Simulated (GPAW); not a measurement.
PtS2 (1T monolayer), treated twice.

The cell holds 3 atoms: 1 Pt and 2 S. Its edges and angles: a = 3.507 Å, b = 3.507 Å, c = 13.900 Å, α = 90.0°, β = 90.0°, γ = 120.0°. Vacuum lies along c.

```
Pt S
1.0
     3.50749    0.00000    0.00000
    -1.75374    3.03757    0.00000
     0.00000    0.00000   13.90000
Pt S
1 2
Direct
  0.00000 0.00000 0.50000
  0.33333 0.66667 0.58721
  0.66667 0.33333 0.41279
```

The structure was relaxed with LDA. The runs that relaxed it are not among those shown. Spin-orbit coupling is left out unless a run names it.

The first (GPAW, one-shot HSE06 on LDA, PAW, 12×12×1 mesh, static) moved the gap on the mesh from 1.76 eV to 2.68 eV.

What gap does the second give (GPAW, one-shot PBE0 on LDA, PAW, 12×12×1 mesh, static)?

3.32 eV, that is +0.64 eV from the first. A hybrid holds a fixed share of exchange, and no screening is computed.

Wall times in the study that this comes from, which may hold more runs than are used here (GPAW, PtS2, 3 atoms, k-mesh 12×12×1, cutoff 450 eV):

| run | level | hardware | wall time |
| --- | --- | --- | --- |
| SCF | LDA | 16 MPI ranks of Arm Neoverse V1, shared host | 9.9 s |
| hybrid levels | HSE06 on LDA | 16 MPI ranks of Arm Neoverse V1, shared host | 5.1 s |
| hybrid levels | PBE0 on LDA | 16 MPI ranks of Arm Neoverse V1, overloaded host | 1.9 min |

Each time is that of one step. Some steps read the files of earlier runs, which need not all be listed here.

[Paths, hosts, dates, memory and timing lines, banners, echoed tables and standing remarks are left out of the program output.]

[Logs are printed without paths, hosts, clocks, repeated set-up lines and the standing remarks that a program may print on its own settings, such as how far it seeks lower states.]

[Runs of the session that timed out or met a known fault of the program may be left out.]

[Hosts, paths, dates, database ids (printed as entryN), source tags and the programs' standing remarks are cut or masked in the printed files.]
